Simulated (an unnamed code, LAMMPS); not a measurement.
# A ladder of settings on glassy 79SiO2-5MgO-5Li2O-5ZnO-7MnO (mol %) (119 atoms), part 2 of 4

Aim: see how far forces, energy, pressure and gap of glassy 79SiO2-5MgO-5Li2O-5ZnO-7MnO (mol %) (119 atoms) move when the settings change, and what each change costs. A setting counts as converged where the r.m.s. difference of forces stays under 1 % of the r.m.s. force.

unnamed code; Kohn-Sham DFT, PBE, PAW (set soft_2), plane waves.

The cell: 33 Si, 2 Mg, 4 Li, 2 Zn, 3 Mn and 75 O. The quench rate of 50 K/ps far exceeds what a furnace or splat quench reaches. The network of bonds at the start is that of the classical potential that made the cell. Without a Hubbard term or exact exchange, open shells on Mn are likely too delocalised. Only the Γ point is sampled in the main run, in a cell whose shortest periodic width is 12 Å.

So far. Step 3 (Plane-wave single point): The r.m.s. force component of 0.93 eV/Å and the pressure of 4.8 GPa set the scale for the differences below.

## 4. K-mesh 2×2×2

A denser mesh tests the sampling of the Brillouin zone.

Input file input.yaml:

```yaml
crystal:
  lattice:
    - [11.66322, 0.0, 0.0]
    - [0.0, 11.66322, 0.0]
    - [0.0, 0.0, 11.66322]
  atoms:
    [... the 119 atom lines of step 3 ...]
magnetization:
  spin_polarized: true
kpoints:
  mp_grid: { grid: [2, 2, 2] }
hamiltonian:
  xc: pbe
scf:
  occupations: { method: gaussian, width: 0.025 }
output:
  forces: true
  stress: true
  populations: true
  dos:
    method: { smearing: { sigma: 0.08 } }
    de: 0.1
    projected: { site_lists: { Li: [Li], Mg: [Mg], Mn: [Mn], O: [O], Si: [Si] } }
  eigenvalues: true
```

Run with:

```bash
> dft run input.yaml --threads 8 --pin off --max-ram 15872MiB --backend cpu --events-out ev --progress --plain --runs-dir out
```

Numbers of over 12 decimals in the logs are rounded to 6 here.

The log of the run:

```text
[...]
Crystal: 119 atoms, lattice volume = 1586.556 Å³
Basis set: ecut = 420 eV, 31103 PW (Γ), exchange–correlation on 160×160×160 points (8 copies of the dense FFT grid, shifted against one another)
Bands: 468, of which v1, the nominal top of the filled ones, is band 342 counted from 1 (341 counted from 0)
Symmetry: 1 space group operations
[...]
k-points: 8
[...]
Starting moments: Σ|m| = 15 μB on 3 of 119 sites
[...]
SCF iter   1: F=—  HF=-86753.573286 eV  |F-HF|=—  |Δ(HF+E_count)|=         —  Δρ=1.58e-1 (↑1.16e-1 ↓1.58e-1)  dr2=1.14e3  dr2_m=7.91e1  M=-0.097 μB ∫|m|=2.610 μB  β_m=0.30  ethr=3.10e-3  ⟨swp⟩=5.1  Hψ=30294  notcnv=0  defer=1533
[...]
spin=Collinear: Kerker preconditioning applied to the charge; magnetization (m = ρ↑ − ρ↓) channel mixes plain (no charge-response kernel on spin).
SCF iter   2: F=—  HF=-86687.558667 eV  |F-HF|=—  |Δ(HF+E_count)|=    6.60e1  Δρ=5.21e-2 (↑4.99e-2 ↓5.21e-2)  dr2=1.35e2  dr2_m=2.03e0  M=4.999 μB ∫|m|=14.341 μB  β_m=1.00  ethr=3.10e-3  ⟨swp⟩=14.1  Hψ=37493  notcnv=0  defer=1899
[...]
SCF iter   7: F=—  HF=-86652.460468 eV  |F-HF|=—  |Δ(HF+E_count)|=   5.42e-1  Δρ=1.65e-3 (↑1.57e-3 ↓1.65e-3)  dr2=1.61e-1  dr2_m=1.29e-3  M=5.000 μB ∫|m|=14.789 μB  β_m=0.57  ethr=6.21e-5  ⟨swp⟩=7.4  Hψ=15097  notcnv=0  defer=1937
[...]
SCF iter  14: F=—  HF=-86652.466712 eV  |F-HF|=—  |Δ(HF+E_count)|=   1.12e-6  Δρ=3.49e-6 (↑3.49e-6 ↓3.46e-6)  dr2=6.01e-7  dr2_m=7.86e-10  M=5.000 μB ∫|m|=14.787 μB  β_m=0.68  ethr=1.85e-10  ⟨swp⟩=2.1  Hψ=10771  notcnv=0  defer=1910
SCF iter  15: F=-86652.466712 eV  HF=-86652.466712 eV  |F-HF|=6.69e-10  |Δ(HF+E_count)|=   2.80e-8  Δρ=7.87e-7 (↑7.87e-7 ↓7.59e-7)  dr2=3.32e-8  dr2_m=4.32e-10  M=5.000 μB ∫|m|=14.787 μB  ethr=1.46e-11  ⟨swp⟩=14.8  Hψ=51993  notcnv=0
SCF 1 converged in 15 iterations: F = -86652.466712 eV  dr2 = 3.32e-8
[...]
SCF converged after 15 iterations
Magnetization: 5.0000 μB (344.0000 up, 339.0000 down)
Absolute magnetization: 14.7895 μB (∫|ρ↑−ρ↓|, with the PAW one-centre terms)
[...]
Per-site moments (μB) at R_I (Å): [(-4.0958206255164705e-5, 0.646243), (0.000740053, 0.656642), (1.993720914115956e-5, 0.647031), (5.13344276352267e-5, 0.651245), (0.000801841, 0.644411), [...]
Free energy (F): -86652.466712 eV
[...]
Internal energy: -86652.466712 eV  (E = F + TS)
E sigma→0 (E₀):  -86652.466712 eV
Fermi energy:    5.869338 eV
[...]
Σ components = -86652.466712   (vs F -86652.466712, Δ=0.00e0)
--- Forces (eV/Å), atoms counted from 1 ---
  atom   1  Si     1.58821204     0.01854580    -0.66798679
  atom   2  Si    -0.18680813     0.12899290    -1.33778995
  atom   3  Si     0.75662849    -1.09387184    -1.48471063
  atom   4  Si    -0.31991070    -1.41610002     0.42769030
[...]
atom 119  O      1.64932244     1.49926996     0.81333377
  max |Σ_I F_I| component: 2.21e-5 eV/Å
--- Stress (GPa, compression-positive) ---
        4.783767       0.615654       0.718533
        0.615654       5.277847       0.954846
        0.718536       0.954849       4.291770
  P = ⅓ Tr σ = 4.7845 GPa (47.845 kbar)
--- Band table (eV; the first three rows and the last of 16) ---
[...]
--- Löwdin populations: 119 sites ---
  site symbol       q [e]    m [muB]
     0     Si      2.1852    -0.0001
     1     Si      2.3270     0.0027
     2     Si      2.2585     0.0001
[...]
118      O      6.9579    -0.0009
  spilling = 0.012139 (of n_electrons = 683.000000)
```

The job ended after 7.5 min (8 threads of Arm Neoverse V2, shared host; peak memory 12 GiB).

The program notes that it cut back its work space to fit the memory limit.

Forces differ from the reference by 1.6 meV/Å r.m.s., 0.17 % of their size, well within a tolerance of 1 %; the energy by -0.17 meV/atom and the gap by -0.014 eV. It took 7.5 min and 15 cycles; the reference's time can't be set against it, since the two runs asked for unlike analyses.

## 5. Cutoff 500 eV

A higher cutoff tests whether the basis of the reference is converged. It goes from 420 to 500 eV.

input.yaml, the sections that differ from step 4:

```yaml
kpoints:
  mp_grid: { grid: [1, 1, 1] }
output:
  forces: true
  stress: true
  populations: true
  dos:
    method: { smearing: { sigma: 0.1 } }
    de: 0.1
    projected: { site_lists: { Li: [Li], Mg: [Mg], Mn: [Mn], O: [O], Si: [Si] } }
  eigenvalues: true
basis:
  ecutwfc: "500 eV"
# crystal, magnetization, hamiltonian, scf: as in step 4
```

The log of the run:

```text
[...]
Crystal: 119 atoms, lattice volume = 1586.556 Å³
Basis set: ecut = 500 eV, 40339 PW (Γ), exchange–correlation on 180×180×180 points (8 copies of the dense FFT grid, shifted against one another)
Bands: 468, of which v1, the nominal top of the filled ones, is band 342 counted from 1 (341 counted from 0)
Symmetry: 1 space group operations
[...]
k-points: 1
[...]
Starting moments: Σ|m| = 15 μB on 3 of 119 sites
[...]
SCF iter   1: F=—  HF=-86754.034094 eV  |F-HF|=—  |Δ(HF+E_count)|=         —  Δρ=1.58e-1 (↑1.16e-1 ↓1.58e-1)  dr2=1.14e3  dr2_m=7.91e1  M=0.016 μB ∫|m|=2.636 μB  β_m=0.30  ethr=3.10e-3  ⟨swp⟩=5.0  Hψ=3743  notcnv=0  defer=212
[...]
SCF iter   7: F=—  HF=-86652.847210 eV  |F-HF|=—  |Δ(HF+E_count)|=    1.48e0  Δρ=3.67e-3 (↑3.67e-3 ↓3.53e-3)  dr2=5.82e-1  dr2_m=1.55e-2  M=5.000 μB ∫|m|=14.776 μB  β_m=0.56  ethr=2.61e-4  ⟨swp⟩=3.0  Hψ=1581  notcnv=0  defer=244
[...]
SCF iter  15: F=—  HF=-86652.820888 eV  |F-HF|=—  |Δ(HF+E_count)|=   9.79e-7  Δρ=2.38e-6 (↑2.38e-6 ↓2.34e-6)  dr2=3.16e-7  dr2_m=8.05e-10  M=5.000 μB ∫|m|=14.788 μB  β_m=0.72  ethr=1.45e-10  ⟨swp⟩=2.0  Hψ=1372  notcnv=0  defer=242
SCF iter  16: F=-86652.820888 eV  HF=-86652.820888 eV  |F-HF|=3.62e-8  |Δ(HF+E_count)|=   5.31e-8  Δρ=1.06e-6 (↑1.06e-6 ↓1.06e-6)  dr2=6.11e-8  dr2_m=5.39e-10  M=5.000 μB ∫|m|=14.788 μB  ethr=1.46e-11  ⟨swp⟩=14.0  Hψ=6378  notcnv=0
SCF 1 converged in 16 iterations: F = -86652.820888 eV  dr2 = 6.11e-8
[...]
SCF converged after 16 iterations
Magnetization: 5.0000 μB (344.0000 up, 339.0000 down)
Absolute magnetization: 14.7900 μB (∫|ρ↑−ρ↓|, with the PAW one-centre terms)
[...]
Per-site moments (μB) at R_I (Å): [(-3.653015271060327e-5, 0.646243), (0.000739951, 0.656642), (2.0632569546085676e-5, 0.647031), (4.9986115758606624e-5, 0.651245), (0.000812726, 0.644411), [...]
Free energy (F): -86652.820888 eV
[...]
Internal energy: -86652.820888 eV  (E = F + TS)
E sigma→0 (E₀):  -86652.820888 eV
Fermi energy:    5.863268 eV
[...]
Σ components = -86652.820888   (vs F -86652.820888, Δ=0.00e0)
--- Forces (eV/Å), atoms counted from 1 ---
  atom   1  Si     1.58786971     0.02081377    -0.66984987
  atom   2  Si    -0.18759507     0.12724585    -1.34127437
  atom   3  Si     0.75608773    -1.09459057    -1.48353384
  atom   4  Si    -0.31988834    -1.41607826     0.43075219
[...]
atom 119  O      1.64588761     1.49774883     0.81837102
  max |Σ_I F_I| component: 4.67e-5 eV/Å
--- Stress (GPa, compression-positive) ---
        4.791262       0.615315       0.718254
        0.615315       5.291115       0.956333
        0.718257       0.956336       4.300864
  P = ⅓ Tr σ = 4.7944 GPa (47.944 kbar)
--- Band table (eV) ---
[...]
--- Löwdin populations: 119 sites ---
  site symbol       q [e]    m [muB]
     0     Si      2.1860    -0.0000
     1     Si      2.3278     0.0027
     2     Si      2.2593     0.0001
[...]
118      O      6.9575    -0.0007
  spilling = 0.012199 (of n_electrons = 683.000000)
```

It took 55 s on 8 threads; peak memory 5.2 GiB; 7 min of CPU time.

Forces differ from the reference by 0.54 meV/Å r.m.s., 0.058 % of their size, well within a tolerance of 1 %; the energy by -3.1 meV/atom.

## 6. Functional PBEsol

PBEsol restores the gradient expansion of exchange for slowly varying densities and usually gives shorter bonds in solids than PBE.

This step: Kohn-Sham DFT, PBEsol, PAW (set soft_2), plane waves (unnamed code).

input.yaml: that of step 5 with these lines changed.

```diff
@@ -12,3 +12,3 @@
 hamiltonian:
-  xc: pbe
+  xc: pbesol
 scf:
@@ -24,3 +24 @@
   eigenvalues: true
-basis:
-  ecutwfc: "500 eV"
```

The log of the run:

```text
[...]
Crystal: 119 atoms, lattice volume = 1586.556 Å³
Basis set: ecut = 420 eV, 31103 PW (Γ), exchange–correlation on 160×160×160 points (8 copies of the dense FFT grid, shifted against one another)
Bands: 468, of which v1, the nominal top of the filled ones, is band 342 counted from 1 (341 counted from 0)
Symmetry: 1 space group operations
[...]
k-points: 1
[...]
Starting moments: Σ|m| = 15 μB on 3 of 119 sites
[...]
SCF iter   1: F=—  HF=-85585.369635 eV  |F-HF|=—  |Δ(HF+E_count)|=         —  Δρ=1.56e-1 (↑1.14e-1 ↓1.56e-1)  dr2=1.12e3  dr2_m=7.94e1  M=-0.060 μB ∫|m|=2.602 μB  β_m=0.30  ethr=3.10e-3  ⟨swp⟩=6.0  Hψ=4104  notcnv=0  defer=66
[...]
SCF iter   7: F=—  HF=-85489.608098 eV  |F-HF|=—  |Δ(HF+E_count)|=    1.35e0  Δρ=3.54e-3 (↑3.54e-3 ↓3.39e-3)  dr2=5.45e-1  dr2_m=1.63e-2  M=5.000 μB ∫|m|=14.760 μB  β_m=0.55  ethr=2.37e-4  ⟨swp⟩=3.5  Hψ=1396  notcnv=0  defer=244
[...]
SCF iter  16: F=—  HF=-85489.612838 eV  |F-HF|=—  |Δ(HF+E_count)|=   1.32e-7  Δρ=1.31e-6 (↑1.31e-6 ↓1.24e-6)  dr2=1.00e-7  dr2_m=6.05e-10  M=5.000 μB ∫|m|=14.774 μB  β_m=0.64  ethr=1.46e-11  ⟨swp⟩=14.0  Hψ=6175  notcnv=0
SCF iter  17: F=-85489.612838 eV  HF=-85489.612838 eV  |F-HF|=9.43e-9  |Δ(HF+E_count)|=   2.96e-8  Δρ=5.70e-7 (↑5.70e-7 ↓4.84e-7)  dr2=1.52e-8  dr2_m=4.86e-10  M=5.000 μB ∫|m|=14.774 μB  ethr=1.46e-11  ⟨swp⟩=4.0  Hψ=2306  notcnv=0
SCF 1 converged in 17 iterations: F = -85489.612838 eV  dr2 = 1.52e-8
[...]
SCF converged after 17 iterations
Magnetization: 5.0000 μB (344.0000 up, 339.0000 down)
Absolute magnetization: 14.7759 μB (∫|ρ↑−ρ↓|, with the PAW one-centre terms)
[...]
Per-site moments (μB) at R_I (Å): [(-3.6941292012425116e-5, 0.646243), (0.000735595, 0.656642), (1.9912506557381316e-5, 0.647031), (4.437235135504253e-5, 0.651245), (0.000766827, 0.644411), [...]
Free energy (F): -85489.612838 eV
[...]
Internal energy: -85489.612838 eV  (E = F + TS)
E sigma→0 (E₀):  -85489.612838 eV
Fermi energy:    5.764413 eV
[...]
Σ components = -85489.612838   (vs F -85489.612838, Δ=0.00e0)
--- Forces (eV/Å), atoms counted from 1 ---
  atom   1  Si     1.61281288     0.03539423    -0.71297095
  atom   2  Si    -0.20195761     0.10545941    -1.33851583
  atom   3  Si     0.79581612    -1.11170209    -1.49973149
  atom   4  Si    -0.33916210    -1.41638416     0.41871591
[...]
atom 119  O      1.72629506     1.47038254     0.63569171
  max |Σ_I F_I| component: 3.23e-5 eV/Å
--- Stress (GPa, compression-positive) ---
        1.865042       0.597105       0.724227
        0.597105       2.463364       1.027965
        0.724228       1.027966       1.504304
  P = ⅓ Tr σ = 1.9442 GPa (19.442 kbar)
--- Band table (eV) ---
[...]
--- Löwdin populations: 119 sites ---
  site symbol       q [e]    m [muB]
     0     Si      2.2111     0.0000
     1     Si      2.3536     0.0032
     2     Si      2.2854     0.0001
[...]
118      O      6.9447    -0.0007
  spilling = 0.012379 (of n_electrons = 683.000000)
```

It took 46 s on 8 threads; peak memory 4.1 GiB; 5.8 min of CPU time.

Forces differ from the reference by 60 meV/Å r.m.s., 6.4 % of their size; the pressure by -2.8 GPa and the gap by -0.010 eV.

## 7. Dispersion D3(BJ)+ATM

Semilocal functionals miss long-range dispersion, so a term for it is added. Such a term doesn't depend on the density, so the levels stay.

This step: Kohn-Sham DFT, PBE+D3(BJ) with three-body term, PAW (set soft_2), plane waves (unnamed code).

input.yaml: that of step 6 with these lines changed.

```diff
@@ -12,3 +12,4 @@
 hamiltonian:
-  xc: pbesol
+  xc: pbe
+  dispersion: d3bjatm
 scf:
@@ -18,3 +19,3 @@
   stress: true
-  populations: true
+  populations: intrinsic
   dos:
```

The log of the run:

```text
[...]
Crystal: 119 atoms, lattice volume = 1586.556 Å³
Basis set: ecut = 420 eV, 31103 PW (Γ), exchange–correlation on 160×160×160 points (8 copies of the dense FFT grid, shifted against one another)
Bands: 468, of which v1, the nominal top of the filled ones, is band 342 counted from 1 (341 counted from 0)
Symmetry: 1 space group operations
[...]
k-points: 1
[...]
Starting moments: Σ|m| = 15 μB on 3 of 119 sites
[...]
SCF iter   1: F=—  HF=-86770.092356 eV  |F-HF|=—  |Δ(HF+E_count)|=         —  Δρ=1.58e-1 (↑1.16e-1 ↓1.58e-1)  dr2=1.14e3  dr2_m=7.91e1  M=0.016 μB ∫|m|=2.636 μB  β_m=0.30  ethr=3.10e-3  ⟨swp⟩=5.0  Hψ=3743  notcnv=0  defer=209
[...]
SCF iter   7: F=—  HF=-86668.979123 eV  |F-HF|=—  |Δ(HF+E_count)|=    1.46e0  Δρ=3.67e-3 (↑3.67e-3 ↓3.52e-3)  dr2=5.80e-1  dr2_m=1.54e-2  M=5.000 μB ∫|m|=14.777 μB  β_m=0.56  ethr=2.60e-4  ⟨swp⟩=3.0  Hψ=1581  notcnv=0  defer=244
[...]
SCF iter  15: F=—  HF=-86668.951499 eV  |F-HF|=—  |Δ(HF+E_count)|=   8.97e-7  Δρ=2.29e-6 (↑2.21e-6 ↓2.29e-6)  dr2=2.83e-7  dr2_m=1.95e-9  M=5.000 μB ∫|m|=14.787 μB  β_m=0.74  ethr=1.32e-10  ⟨swp⟩=2.0  Hψ=1375  notcnv=0  defer=242
SCF iter  16: F=-86668.951499 eV  HF=-86668.951499 eV  |F-HF|=3.80e-8  |Δ(HF+E_count)|=   4.24e-8  Δρ=1.10e-6 (↑1.10e-6 ↓1.05e-6)  dr2=6.01e-8  dr2_m=5.63e-10  M=5.000 μB ∫|m|=14.787 μB  ethr=1.46e-11  ⟨swp⟩=16.0  Hψ=5993  notcnv=0
SCF 1 converged in 16 iterations: F = -86668.951499 eV  dr2 = 6.01e-8
[...]
SCF converged after 16 iterations
Magnetization: 5.0000 μB (344.0000 up, 339.0000 down)
Absolute magnetization: 14.7898 μB (∫|ρ↑−ρ↓|, with the PAW one-centre terms)
[...]
Per-site moments (μB) at R_I (Å): [(-3.652845601694136e-5, 0.646243), (0.000739768, 0.656642), (2.0620407089129946e-5, 0.647031), (4.95337623619767e-5, 0.651245), (0.000813352, 0.644411), [...]
Free energy (F): -86668.951499 eV
[...]
Internal energy: -86668.951499 eV  (E = F + TS)
E sigma→0 (E₀):  -86668.951499 eV
Fermi energy:    5.862796 eV
[...]
Σ components = -86668.951499   (vs F -86668.951499, Δ=0.00e0)
--- Forces (eV/Å), atoms counted from 1 ---
  atom   1  Si     1.59244979     0.01097134    -0.68512922
  atom   2  Si    -0.19426321     0.10655715    -1.36256287
  atom   3  Si     0.75404645    -1.10761899    -1.48505341
  atom   4  Si    -0.33605958    -1.41540516     0.44197466
[...]
atom 119  O      1.64432684     1.48707527     0.82970420
  max |Σ_I F_I| component: 5.12e-5 eV/Å
--- Stress (GPa, compression-positive) ---
        3.106913       0.624467       0.725474
        0.624467       3.590857       0.959894
        0.725477       0.959897       2.596569
  P = ⅓ Tr σ = 3.0981 GPa (30.981 kbar)
--- Band table (eV) ---
[...]
--- intrinsic populations: 119 sites ---
  site symbol       q [e]    m [muB]
     0     Si      2.2043    -0.0000
     1     Si      2.3438     0.0028
     2     Si      2.2763     0.0001
[...]
118      O      7.0723    -0.0007
  spilling = 0.000000 (of n_electrons = 683.000000)
```

Wall time 43 s (8 threads); peak memory 4.1 GiB.

Forces differ from the reference by 9.3 meV/Å r.m.s., 0.99 % of their size; the pressure by -1.7 GPa.

## 8. Functional r2SCAN (500 eV)

The meta-GGA r2SCAN uses the kinetic energy density as well as the density and its gradient. Besides, the cutoff goes from 420 to 500 eV.

This step: Kohn-Sham DFT, r2SCAN, PAW (set soft_2), plane waves (unnamed code).

input.yaml: that of step 7 with these lines changed.

```diff
@@ -12,4 +12,3 @@
 hamiltonian:
-  xc: pbe
-  dispersion: d3bjatm
+  xc: r2scan
 scf:
@@ -21,3 +20,3 @@
   dos:
-    method: { smearing: { sigma: 0.1 } }
+    method: { smearing: { sigma: 0.15 } }
     de: 0.1
```

The log of the run:

```text
[...]
Crystal: 119 atoms, lattice volume = 1586.556 Å³
Basis set: ecut = 500 eV, 40339 PW (Γ), exchange–correlation on 360×360×360 points (64 copies of the dense FFT grid, shifted against one another)
Bands: 468, of which v1, the nominal top of the filled ones, is band 342 counted from 1 (341 counted from 0)
Symmetry: 1 space group operations
[...]
k-points: 1
[...]
Starting moments: Σ|m| = 15 μB on 3 of 119 sites
[...]
SCF iter   1: F=—  HF=-86967.342289 eV  |F-HF|=—  |Δ(HF+E_count)|=         —  Δρ=1.40e-1 (↑1.02e-1 ↓1.40e-1)  dr2=8.97e2  dr2_τ=7.52e0  dr2_m=5.46e1  M=2.000 μB ∫|m|=5.870 μB  β_m=0.30  ethr=3.10e-3  ⟨swp⟩=5.0  Hψ=3719  notcnv=0  defer=218
[...]
SCF iter  12: F=—  HF=-86902.361579 eV  |F-HF|=—  |Δ(HF+E_count)|=   4.78e-2  Δρ=4.89e-4 (↑4.88e-4 ↓4.89e-4)  dr2=2.37e-2  dr2_τ=2.02e-4  dr2_m=2.78e-4  M=5.000 μB ∫|m|=14.883 μB  β_m=1.20  ethr=1.51e-5  ⟨swp⟩=2.5  Hψ=1593  notcnv=0  defer=240  κ⁻¹=1.9e-3(r=7)
[...]
SCF iter  20: F=—  HF=-86902.391501 eV  |F-HF|=—  |Δ(HF+E_count)|=   1.32e-6  Δρ=1.89e-6 (↑1.80e-6 ↓1.89e-6)  dr2=2.36e-7  dr2_τ=2.29e-9  dr2_m=5.61e-9  M=5.000 μB ∫|m|=14.885 μB  β_m=1.20  ethr=1.66e-10  ⟨swp⟩=2.0  Hψ=1378  notcnv=0  defer=240  κ⁻¹=9.6e-6(r=8)
SCF iter  21: F=-86902.391501 eV  HF=-86902.391501 eV  |F-HF|=6.98e-8  |Δ(HF+E_count)|=   7.40e-8  Δρ=1.05e-6 (↑1.05e-6 ↓1.04e-6)  dr2=6.79e-8  dr2_τ=6.14e-10  dr2_m=1.25e-9  M=5.000 μB ∫|m|=14.885 μB  ethr=1.46e-11  ⟨swp⟩=15.5  Hψ=6008  notcnv=0
SCF 1 converged in 21 iterations: F = -86902.391501 eV  dr2 = 6.79e-8
[...]
this state was not tested for a lower state beside it, because the mixer in use, unlike msr1, does not test its closes by its own steps (another_mixer; see scf.mixing.algorithm and scf.lower_state_search)
SCF converged after 21 iterations
Magnetization: 5.0000 μB (344.0000 up, 339.0000 down)
Absolute magnetization: 14.8877 μB (∫|ρ↑−ρ↓|, with the PAW one-centre terms)
[...]
Per-site moments (μB) at R_I (Å): [(-2.0891434912476828e-5, 0.646243), (0.000559347, 0.656642), (1.3430156652431598e-5, 0.647031), (8.180041715761841e-7, 0.651245), (0.000768063, 0.644411), [...]
Free energy (F): -86902.391501 eV
[...]
Internal energy: -86902.391501 eV  (E = F + TS)
E sigma→0 (E₀):  -86902.391501 eV
Fermi energy:    5.780565 eV
[...]
Σ components = -86902.391501   (vs F -86902.391501, Δ=0.00e0)
--- Forces (eV/Å), atoms counted from 1 ---
  atom   1  Si     1.64758411     0.01647850    -0.68705576
  atom   2  Si    -0.27945351     0.16558892    -1.34794446
  atom   3  Si     0.81767022    -1.11586314    -1.47311120
  atom   4  Si    -0.26399076    -1.42785363     0.45551886
[...]
atom 119  O      1.50062470     1.24205896     0.55017491
  max |Σ_I F_I| component: 1.44e-4 eV/Å
--- Stress (GPa, compression-positive) ---
        0.019483       0.658541       0.744071
        0.658543       0.698623       1.173610
        0.744071       1.173611      -0.441984
  P = ⅓ Tr σ = 0.0920 GPa (0.920 kbar)
--- Band table (eV) ---
[...]
--- intrinsic populations: 119 sites ---
  site symbol       q [e]    m [muB]
     0     Si      2.1365     0.0000
     1     Si      2.2757     0.0021
     2     Si      2.2087     0.0000
[...]
118      O      7.1069    -0.0005
  spilling = 0.000000 (of n_electrons = 683.000000)
```

Wall time 1.9 min (8 threads); peak memory 7.3 GiB.

Forces differ from the reference by 134 meV/Å r.m.s., 14 % of their size; the pressure by -4.7 GPa and the gap by +0.89 eV. It took 1.9 min and 21 cycles; the reference's time can't be set against it, since the two runs asked for unlike analyses.

(Part 2 of 4 ends here.)

[Logs are printed without paths, hosts, clocks, repeated set-up lines and the standing remarks that a program may print on its own settings, such as how far it seeks lower states.]

[Hosts, paths, dates, database ids (printed as entryN), source tags and the programs' standing remarks are cut or masked in the printed files.]
